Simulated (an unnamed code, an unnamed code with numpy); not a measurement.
# AlN (6H polytype, cell built by hand): band edges, effective masses and transport, part 3 of 3

Wanted: the gap, valleys, effective masses and constant-relaxation-time transport of AlN (6H polytype, cell built by hand).

unnamed code; DFT r2SCAN, scalar-relativistic, plane waves, PAW; PAW set soft_1.

So far, gap on the ground-state mesh (eV): step 2 (a first look on a coarse mesh) 4.42; step 3 (relaxing cell and atoms, k-mesh 9×9×2, smearing width 0.02 eV) 4.56. The relaxed cell has a = 3.094, c = 15.081 Å (conventional setting).

### 5. Bands over the whole zone

A mesh of 18×18×4 points at fixed density shows where the extrema lie and feeds the interpolation.

Contents of input.yaml:

```yaml
crystal:
  lattice:
    - [3.094301554, 0.0, 0.0]
    - [-1.547150777, 2.6797437528, 0.0]
    - [0.0, 0.0, 15.080855829]
  atoms:
    - { symbol: Al, position: [0.0, 0.0, 0.0001459516] }
    - { symbol: Al, position: [0.3333333333, 0.6666666667, 0.1658870141] }
    - { symbol: Al, position: [0.6666666667, 0.3333333333, 0.3330509981] }
    - { symbol: Al, position: [0.0, 0.0, 0.5001459516] }
    - { symbol: Al, position: [0.6666666667, 0.3333333333, 0.6658870141] }
    - { symbol: Al, position: [0.3333333333, 0.6666666667, 0.8330509981] }
    - { symbol: "N", position: [0.0, 0.0, 0.1252948819] }
    - { symbol: "N", position: [0.3333333333, 0.6666666667, 0.2917521939] }
    - { symbol: "N", position: [0.6666666667, 0.3333333333, 0.4588689604] }
    - { symbol: "N", position: [0.0, 0.0, 0.6252948819] }
    - { symbol: "N", position: [0.6666666667, 0.3333333333, 0.7917521939] }
    - { symbol: "N", position: [0.3333333333, 0.6666666667, 0.9588689604] }
kpoints:
  mp_grid: { grid: [9, 9, 2] }
  band_path:
    path:
      - [[0.0, 0.0, 0.0], [0.5, 0.0, 0.0], [0.33333333, 0.33333333, 0.0], [0.0, 0.0, 0.0], [0.0, 0.0, 0.5], [0.5, 0.0, 0.5], [0.33333333, 0.33333333, 0.5], [0.0, 0.0, 0.5]]
      - [[0.5, 0.0, 0.5], [0.5, 0.0, 0.0]]
      - [[0.33333333, 0.33333333, 0.5], [0.33333333, 0.33333333, 0.0]]
    npoints: 8
hamiltonian:
  xc: r2scan
  pseudopotentials: { kind: paw, paw: { folder: soft_1 } }
scf:
  occupations: { method: gaussian, width: 0.01 }
  n_extra_bands: 18
output:
  eigenvalues: true
  boltztrap: { nscf_kmesh: [18, 18, 4] }
basis:
  ecutwfc: 600.0
checkpoint:
  read: start.run
  write: ck
  compress: false
  write_wavefunctions: false
  write_every: 100000
```

On the command line:

```
$ dft run input.yaml --threads 4 --pin off --max-ram 10240MiB --backend cpu --events-out ev --progress --plain --runs-dir out
```

Numbers of over 12 decimals in the logs are rounded to 6 here.

Output:

```text
[...]
Crystal: 12 atoms, lattice volume = 125.049 Å³
Basis set: ecut = 600 eV, 4189 PW (Γ), exchange–correlation on 100×100×500 points (64 copies of the dense FFT grid, shifted against one another)
Bands: 42, of which v1, the nominal top of the filled ones, is band 24 counted from 1 (23 counted from 0)
Symmetry: 12 space group operations
[...]
k-points: 24 of 162
[...]
SCF iter   1: F=—  HF=-5570.729692 eV  |F-HF|=—  |Δ(HF+E_count)|=         —  Δρ=1.13e-7  dr2=7.57e-12  dr2_τ=7.80e-13  ethr=2.99e-8  ⟨swp⟩=4.8  Hψ=8317  notcnv=0
eigensolver tolerance schedule: the retry pair's looser diagonalisation over-reported the residual by 1898687.15 of it (diagonalisation noise at an unbounded share of the residual, at the tolerance the schedule requests for it); recorded, not acted on — ethr = c·dr2/N_el stays at c = 1.0e-1
[...]
SCF iter   2: F=-5570.729691 eV  HF=-5570.729691 eV  |F-HF|=4.55e-12  |Δ(HF+E_count)|=   9.78e-7  Δρ=9.45e-8  dr2=8.32e-12  dr2_τ=2.24e-12  ethr=1.00e-12  ⟨swp⟩=5.5  Hψ=3470  notcnv=0
SCF 1 converged in 2 iterations: F = -5570.729691 eV  dr2 = 8.32e-12
[...]
NSCF: frozen V_eff on 75 k-points
[...]
SCF converged after 2 iterations
Free energy (F): -5570.729691 eV
[...]
Internal energy: -5570.729691 eV  (E = F + TS)
E sigma→0 (E₀):  -5570.729691 eV
Fermi energy:    9.031949 eV
[...]
--- Band table (eV; the first three rows and the last of 24) ---
  k-point 0: bands = [... 20 lower, 6.5595, 6.6909, 6.6909, 6.7524, 11.5985, 12.9929, 13.1320, 14.3734, ... 14 higher]
  k-point 1: bands = [... 20 lower, 6.6519, 6.6519, 6.6519, 6.6519, 12.0859, 12.0859, 13.9453, 13.9453, ... 14 higher]
  k-point 2: bands = [... 20 lower, 6.4568, 6.4859, 6.6690, 6.6957, 12.3115, 13.3950, 13.5157, 14.7140, ... 14 higher]
  k-point 23: bands = [... 20 lower, 5.3773, 5.3773, 5.6511, 5.6511, 13.2158, 13.2158, 13.6577, 13.6577, ... 14 higher]
```

Run time: 46 s. Hardware: 4 threads of Arm Neoverse V2, shared host; peak memory 0.99 GiB; 3 min of CPU time.

The electronic bands at the labelled points (eV, zero at the Fermi level of the run; v1 is the highest filled band, c1 the lowest empty one):

```tsv
point	v4	v3	v2	v1	c1	c2	c3	c4
Γ	-2.47	-2.34	-2.34	-2.28	2.57	3.96	4.10	5.34
halfway	-2.87	-2.83	-2.57	-2.54	4.20	4.33	4.77	5.06
M	-3.24	-3.21	-3.06	-2.83	2.15	2.63	3.98	4.20
halfway	-3.63	-3.40	-3.28	-3.12	3.02	3.56	4.44	5.12
K	-3.96	-3.42	-3.30	-3.30	4.15	4.15	4.42	4.84
halfway	-3.24	-3.18	-2.89	-2.58	4.75	4.85	4.98	5.25
Γ	-2.47	-2.34	-2.34	-2.28	2.57	3.96	4.10	5.34
halfway	-2.42	-2.42	-2.35	-2.35	2.70	3.52	4.51	5.21
A	-2.38	-2.38	-2.38	-2.38	3.05	3.05	4.91	4.91
halfway	-2.76	-2.76	-2.63	-2.63	4.29	4.29	4.79	4.79
L	-3.17	-3.17	-2.94	-2.94	2.34	2.34	4.19	4.19
halfway	-3.67	-3.67	-3.09	-3.09	3.25	3.25	4.77	4.77
H	-3.65	-3.65	-3.38	-3.38	4.18	4.18	4.63	4.63
halfway	-3.33	-3.33	-2.67	-2.67	4.78	4.78	5.14	5.14
A	-2.38	-2.38	-2.38	-2.38	3.05	3.05	4.91	4.91
jump to L	-3.17	-3.17	-2.94	-2.94	2.34	2.34	4.19	4.19
halfway	-3.36	-3.08	-3.07	-2.86	2.20	2.53	4.06	4.21
M	-3.24	-3.21	-3.06	-2.83	2.15	2.63	3.98	4.20
jump to H	-3.65	-3.65	-3.38	-3.38	4.18	4.18	4.63	4.63
halfway	-3.86	-3.48	-3.34	-3.34	4.17	4.17	4.48	4.78
K	-3.96	-3.42	-3.30	-3.30	4.15	4.15	4.42	4.84
```

The path shows an indirect gap of 4.43 eV (valence top at Γ, conduction bottom at M). The least direct gap is 4.85 eV.

### 6. Curvature at the band edges

Central differences along 13 directions give the curvature at each extremum. Two step lengths are used, which the caption names.

input.yaml, the sections that differ from step 5:

```yaml
kpoints:
  mp_grid: { grid: [9, 9, 2] }
output:
  eigenvalues: true
  eigenstates:
    kpoints:
      - [0.0, -0.5, 0.0]
      - [0.003939787, -0.501969894, 0.0]
      - [0.0, -0.496588044, 0.0]
      - [0.0, -0.5, 0.019201542]
      - [0.00278585, -0.498980308, 0.0]
      - [0.00278585, -0.503805542, 0.0]
      - [0.00278585, -0.501392925, 0.013577541]
      - [0.00278585, -0.501392925, -0.013577541]
      [... 151 more points cut here ...]
# crystal, hamiltonian, scf, basis, checkpoint: as in step 5
```

Output:

```text
[...]
Crystal: 12 atoms, lattice volume = 125.049 Å³
Basis set: ecut = 600 eV, 4189 PW (Γ), exchange–correlation on 100×100×500 points (64 copies of the dense FFT grid, shifted against one another)
Bands: 42, of which v1, the nominal top of the filled ones, is band 24 counted from 1 (23 counted from 0)
Symmetry: 12 space group operations
[...]
k-points: 24 of 162
[...]
SCF iter   2: F=-5570.729691 eV  HF=-5570.729691 eV  |F-HF|=4.55e-12  |Δ(HF+E_count)|=   9.78e-7  Δρ=9.45e-8  dr2=8.32e-12  dr2_τ=2.24e-12  ethr=1.00e-12  ⟨swp⟩=5.5  Hψ=3470  notcnv=0
SCF 1 converged in 2 iterations: F = -5570.729691 eV  dr2 = 8.32e-12
[...]
SCF converged after 2 iterations
Free energy (F): -5570.729691 eV
[...]
Internal energy: -5570.729691 eV  (E = F + TS)
E sigma→0 (E₀):  -5570.729691 eV
Fermi energy:    9.031949 eV
[...]
--- Band table (eV; the first three rows and the last of 24) ---
  k-point 0: bands = [... 20 lower, 6.5595, 6.6909, 6.6909, 6.7524, 11.5985, 12.9929, 13.1320, 14.3734, ... 14 higher]
  k-point 1: bands = [... 20 lower, 6.6519, 6.6519, 6.6519, 6.6519, 12.0859, 12.0859, 13.9453, 13.9453, ... 14 higher]
  k-point 2: bands = [... 20 lower, 6.4568, 6.4859, 6.6690, 6.6957, 12.3115, 13.3950, 13.5157, 14.7140, ... 14 higher]
  k-point 23: bands = [... 20 lower, 5.3773, 5.3773, 5.6511, 5.6511, 13.2158, 13.2158, 13.6577, 13.6577, ... 14 higher]
```

The job ended after 50 s (4 threads; peak memory 1.1 GiB).

Numbers from this step:

| Item | Value |
| --- | --- |
| gap | 4.435 eV |
| least direct gap at the extrema | 4.846 eV |

Principal masses from central differences at 0.008 and 0.03 1/Å; none where several bands meet, where no mass tensor could be fitted or where the gap at the point is too small for a parabola. Band extrema:

```tsv
band	point	k1	k2	k3	valleys in the zone	degeneracy	E - E_VBM (eV)	direct gap there (eV)	m1 (m_e)	m2 (m_e)	m3 (m_e)	DOS mass of one valley (m_e)	conductivity mass (m_e)	non-parabolicity (1/eV)
conduction	M	0	-0.5	0	3	1	4.435	4.986	0.382	0.516	0.887	0.559	0.528	-
conduction	Γ	0	0	0	1	1	4.846	4.846	0.295	0.298	0.299	0.297	0.297	-
valence	Γ	0	0	0	1	1	0	4.846	0.254	5.1	5.13	1.88	0.694	-
```

Cartesian directions of the cell. Directional masses, by row:

```tsv
band	point	branch from the edge	offset from the edge (eV)	m along 100 (m_e)	m along 010 (m_e)	m along 001 (m_e)	m along 110 (m_e)	m along 101 (m_e)	m along 011 (m_e)	m along 111 (m_e)
conduction	M	1	0	0.382	0.516	0.887	0.439	0.535	0.652	0.528
conduction	Γ	1	0	0.298	0.299	0.295	0.298	0.297	0.297	0.297
valence	Γ	1	0	4.45	4.46	0.252	4.46	0.48	0.479	0.725
valence	Γ	2	0.0615	39.1	-	4.12	-	7.7	7.98	11.1
valence	Γ	3	0.0615	0.311	0.31	4.12	0.31	0.575	0.575	0.447
```

The band alignment (eV, zero at the valence-band maximum):

```tsv
	energy (eV)
conduction M	4.43
conduction Γ	4.85
valence Γ	0.00
valence Γ	-0.06
valence Γ	-0.06
```

The refined gap is 4.435 eV, 124 meV under the value on the ground-state mesh, which misses an extremum.

### 7. Boltzmann transport at constant relaxation time

Boltzmann transport with one relaxation time: doping only moves the chemical potential, and τ drops out of the Seebeck and Hall coefficients.

This step: DFT r2SCAN, scalar-relativistic, plane waves, PAW; PAW set soft_1 (unnamed code with numpy post-processing).

Numbers from this step:

```yaml
hole_density_of_states_mass_at_300_k: 2.96 m_e, all valleys
electron_density_of_states_mass_at_300_k: 1.27 m_e, all valleys; rough where light
gap_used: 4.435 eV
```

Rigid bands, constant relaxation time; rows that the mesh does not resolve are left out; y agrees with x. Transport, by row, the first 40 of 48 rows:

```tsv
T (K)	doping (cm^-3, + holes)	mu - E_VBM (eV)	S x (uV/K)	S z (uV/K)	sigma/tau x (1/(Ω m s))	sigma/tau z (1/(Ω m s))	kappa_e/tau x (W/(m K s))	kappa_e/tau z (W/(m K s))	S² sigma/tau x (W/(m K² s))	S² sigma/tau z (W/(m K² s))	R_H, B along z (cm³/C)	Lorenz number (1e-8 V²/K²)	conductivity mass (m_e)	minority/majority carriers	mean S with tau ~ 1/DOS (uV/K)
300	-1.00e21	4.738	-37.2	-34.8	5.95e19	3.25e19	4.24e14	2.29e14	8.23e10	3.94e10	-0.00614	2.37	0.558	3.30e-81	-23.4
300	-3.00e20	4.574	-71.6	-58.2	1.84e19	1.26e19	1.29e14	8.07e13	9.46e10	4.28e10	-0.0204	2.28	0.512	6.20e-78	-37.5
300	-1.00e20	4.491	-129.1	-133.3	6.28e18	4.40e18	3.87e13	2.42e13	1.05e11	7.82e10	-0.061	2	0.498	4.60e-76	-101.4
300	-3.00e19	4.439	-219.2	-233	1.90e18	1.24e18	1.06e13	6.47e12	9.14e10	6.73e10	-0.203	1.83	0.503	1.10e-74	-191.2
300	-1.00e19	4.405	-310.3	-327.2	6.35e17	4.01e17	3.41e12	2.06e12	6.12e10	4.29e10	-0.608	1.77	0.506	1.30e-73	-281.7
300	-3.00e18	4.372	-412.9	-430.9	1.91e17	1.19e17	1.01e12	6.06e11	3.25e10	2.20e10	-2.03	1.75	0.507	1.60e-72	-384
300	-1.00e18	4.343	-507.2	-525.6	6.36e16	3.94e16	3.35e11	2.01e11	1.64e10	1.09e10	-6.08	1.74	0.507	1.40e-71	-478.2
300	-1.00e17	4.283	-705.5	-724	6.36e15	3.94e15	3.35e10	2.00e10	3.17e9	2.06e9	-60.8	1.74	0.508	1.40e-69	-676.5
300	1.00e17	0.1849	921	812.6	6.32e14	2.77e15	5.03e9	1.27e10	5.36e8	1.83e9	65.5	1.88	2.09	1.40e-69	741.4
300	1.00e18	0.1253	722.7	614.3	6.32e15	2.77e16	5.02e10	1.27e11	3.30e9	1.05e10	6.55	1.88	2.1	1.40e-71	543.1
300	3.00e18	0.0968	628.3	519.9	1.90e16	8.29e16	1.51e11	3.80e11	7.49e9	2.24e10	2.18	1.88	2.1	1.60e-72	448.7
300	1.00e19	0.0654	525.3	417	6.33e16	2.74e17	5.00e11	1.26e12	1.75e10	4.76e10	0.655	1.88	2.11	1.40e-73	346.1
300	3.00e19	0.0361	432.8	324.8	1.91e17	8.02e17	1.49e12	3.73e12	3.58e10	8.46e10	0.219	1.89	2.14	1.50e-74	254.5
300	1.00e20	0.002	335.3	228.8	6.48e17	2.47e18	4.83e12	1.19e13	7.29e10	1.29e11	0.0657	1.9	2.24	1.20e-75	161
300	3.00e20	-0.0334	251.5	151.8	2.04e18	6.21e18	1.40e13	3.19e13	1.29e11	1.43e11	0.0219	1.94	2.46	1.00e-76	93.1
300	1.00e21	-0.0835	161.8	86.2	7.58e18	1.42e19	4.74e13	8.47e13	1.99e11	1.05e11	0.00653	2.04	2.88	4.50e-78	62
600	-1.00e21	4.73	-73.3	-60.6	5.91e19	3.17e19	8.12e14	4.05e14	3.17e11	1.17e11	-0.00614	2.26	0.564	1.00e-40	-40.7
600	-3.00e20	4.557	-133.1	-116.2	1.83e19	1.16e19	2.37e14	1.37e14	3.24e11	1.56e11	-0.0204	2.12	0.527	9.90e-39	-85.3
600	-1.00e20	4.46	-208.7	-198.5	6.18e18	4.11e18	7.50e13	4.23e13	2.69e11	1.62e11	-0.0612	1.95	0.513	1.90e-37	-162.6
600	-3.00e19	4.383	-305.6	-299.9	1.86e18	1.24e18	2.17e13	1.21e13	1.74e11	1.11e11	-0.204	1.86	0.511	2.80e-36	-260.8
600	-1.00e19	4.322	-398.4	-394.1	6.23e17	4.12e17	7.16e12	3.96e12	9.88e10	6.40e10	-0.611	1.84	0.51	2.80e-35	-354
600	-3.00e18	4.258	-501.5	-497.8	1.87e17	1.23e17	2.14e12	1.18e12	4.70e10	3.06e10	-2.04	1.83	0.51	3.20e-34	-457.2
600	-1.00e18	4.201	-595.9	-592.4	6.23e16	4.11e16	7.11e11	3.93e11	2.21e10	1.44e10	-6.11	1.83	0.51	2.90e-33	-551.7
600	-1.00e17	4.082	-794.3	-790.8	6.23e15	4.11e15	7.11e10	3.93e10	3.93e9	2.57e9	-61.1	1.82	0.51	2.90e-31	-750.1
600	1.00e17	0.4461	1024	932.4	7.77e14	1.48e15	9.33e9	1.46e10	8.15e8	1.28e9	64.7	1.83	2.79	2.90e-31	881.9
600	1.00e18	0.327	825.7	734	7.77e15	1.48e16	9.33e10	1.46e11	5.30e9	7.95e9	6.47	1.83	2.79	2.90e-33	683.6
600	3.00e18	0.2702	731.1	639.4	2.33e16	4.42e16	2.80e11	4.39e11	1.25e10	1.81e10	2.16	1.83	2.79	3.20e-34	589
600	1.00e19	0.2078	627.4	535.9	7.78e16	1.47e17	9.33e11	1.46e12	3.06e10	4.22e10	0.647	1.83	2.79	2.90e-35	485.7
600	3.00e19	0.1506	532.8	441.9	2.34e17	4.38e17	2.80e12	4.37e12	6.64e10	8.56e10	0.216	1.84	2.8	3.20e-36	392.2
600	1.00e20	0.0868	429.6	340.5	7.83e17	1.43e18	9.35e12	1.44e13	1.45e11	1.65e11	0.0646	1.85	2.83	2.80e-37	292.6
600	3.00e20	0.026	336.1	252	2.38e18	4.02e18	2.83e13	4.22e13	2.69e11	2.55e11	0.0215	1.87	2.89	2.90e-38	209.1
600	1.00e21	-0.0496	235.7	166.2	8.24e18	1.14e19	9.77e13	1.31e14	4.57e11	3.14e11	0.00637	1.96	3.04	2.00e-39	137.7
900	-1.00e21	4.716	-105.3	-83	5.86e19	3.02e19	1.15e15	5.16e14	6.51e11	2.08e11	-0.00615	2.13	0.573	4.80e-27	-61
900	-3.00e20	4.528	-179.4	-158.4	1.81e19	1.07e19	3.38e14	1.71e14	5.82e11	2.69e11	-0.0205	2.01	0.541	1.80e-25	-124.9
900	-1.00e20	4.411	-262.7	-244.3	6.09e18	3.78e18	1.10e14	5.62e13	4.20e11	2.26e11	-0.0613	1.92	0.53	2.40e-24	-207.2
900	-3.00e19	4.306	-362.2	-345.6	1.83e18	1.15e18	3.25e13	1.66e13	2.40e11	1.38e11	-0.204	1.88	0.526	3.10e-23	-307
900	-1.00e19	4.218	-455.6	-439.7	6.12e17	3.85e17	1.08e13	5.49e12	1.27e11	7.45e10	-0.613	1.87	0.525	2.90e-22	-400.6
900	-3.00e18	4.123	-558.9	-543.2	1.84e17	1.16e17	3.23e12	1.64e12	5.74e10	3.41e10	-2.04	1.87	0.525	3.30e-21	-504
900	-1.00e18	4.038	-653.5	-637.8	6.12e16	3.86e16	1.08e12	5.48e11	2.61e10	1.57e10	-6.12	1.86	0.525	3.00e-20	-598.5
900	-1.00e17	3.859	-851.8	-836.2	6.12e15	3.86e15	1.08e11	5.48e10	4.44e9	2.70e9	-61.2	1.86	0.525	3.00e-18	-796.9
```

Mean of the diagonal. Table of Seebeck coefficient by p-type doping:

```tsv
p-type doping (cm^-3)	300 K (μV/K)	600 K (μV/K)	900 K (μV/K)
1.0e17	885	994	1050
1.0e18	687	795	852
3.0e18	592	700	757
1.0e19	489	597	654
3.0e19	397	502	559
1.0e20	300	400	456
3.0e20	218	308	363
1.0e21	137	212	263
```

The density of states has structure finer than the step of the table below, so its rows give means over 0.25 eV, whole bins alone (the curve runs from -1.5 to 5.9 eV). Peaks (eV: height): -1.180: 12.0, -0.780: 13.2.

Table of density of states by energy, zero at the valence-band maximum; means over each step:

```tsv
energy (eV)	density of states (states/eV/cell)
-1.25	10.7
-1.00	10.6
-0.75	12.4
-0.50	8.86
-0.25	5.29
0.00	0.950
0.25	0
0.50	0
0.75	0
1.00	0
1.25	0
1.50	0
1.75	0
2.00	0
2.25	0
2.50	0
2.75	0
3.00	0
3.25	0
3.50	0
3.75	0
4.00	0
4.25	0
4.50	0.230
4.75	0.685
5.00	1.08
5.25	1.24
5.50	1.43
5.75	1.61
```

Settings: bands on 18×18×4 points, 756 star functions (5 a point), sums on 121×121×20; no shift of the gap.

The thermal density-of-states mass of electrons, 1.3 mₑ, agrees with 1.2 mₑ from the curvature and the valley count.

### 8. Results

```json
{
  "gap": "4.435 eV, indirect",
  "valence-band maximum": "Γ",
  "conduction-band minimum": "M",
  "electron masses (mₑ)": "0.382, 0.516, 0.887",
  "electron valleys": "3",
  "hole masses (mₑ)": "0.254, 5.1, 5.13",
  "Seebeck coefficient at 300 K, n-type 1e19 cm⁻³ (x, y, z)": "-310, -310, -327 µV/K",
  "Seebeck coefficient at 300 K, p-type 1e19 cm⁻³ (x, y, z)": "525, 525, 417 µV/K"
}
```

**Reading.** AlN (6H polytype, cell built by hand) has an indirect gap of 4.43 eV at this level, from Γ to M, with conductivity masses of 0.53 mₑ (from the curvature) for electrons and 0.69 mₑ for holes. The conduction valley is anisotropic: its heaviest mass is 2.3 times its lightest. At 1e20 cm⁻³ and 300 K the power factor over τ is about equal for electrons and holes. Between 1e17 and 1e18 cm⁻³ the Seebeck coefficient of holes falls by 198 µV/K, the (k/e) ln 10 = 198 µV/K a decade of a non-degenerate gas. Semilocal functionals usually give gaps that are too small, and light masses that are too light along with them. The PAW files were made for PBE, whichever functional acts on the valence electrons. The cell was built by hand with ideal stacking and relaxed free-standing, without a substrate.

[Launcher and loader lines and one remark on files are left out of these logs.]

[Logs are printed without paths, hosts, clocks, repeated set-up lines and the standing remarks that a program may print on its own settings, such as how far it seeks lower states.]

[Hosts, paths, dates, database ids (printed as entryN), source tags and the programs' standing remarks are cut or masked in the printed files.]
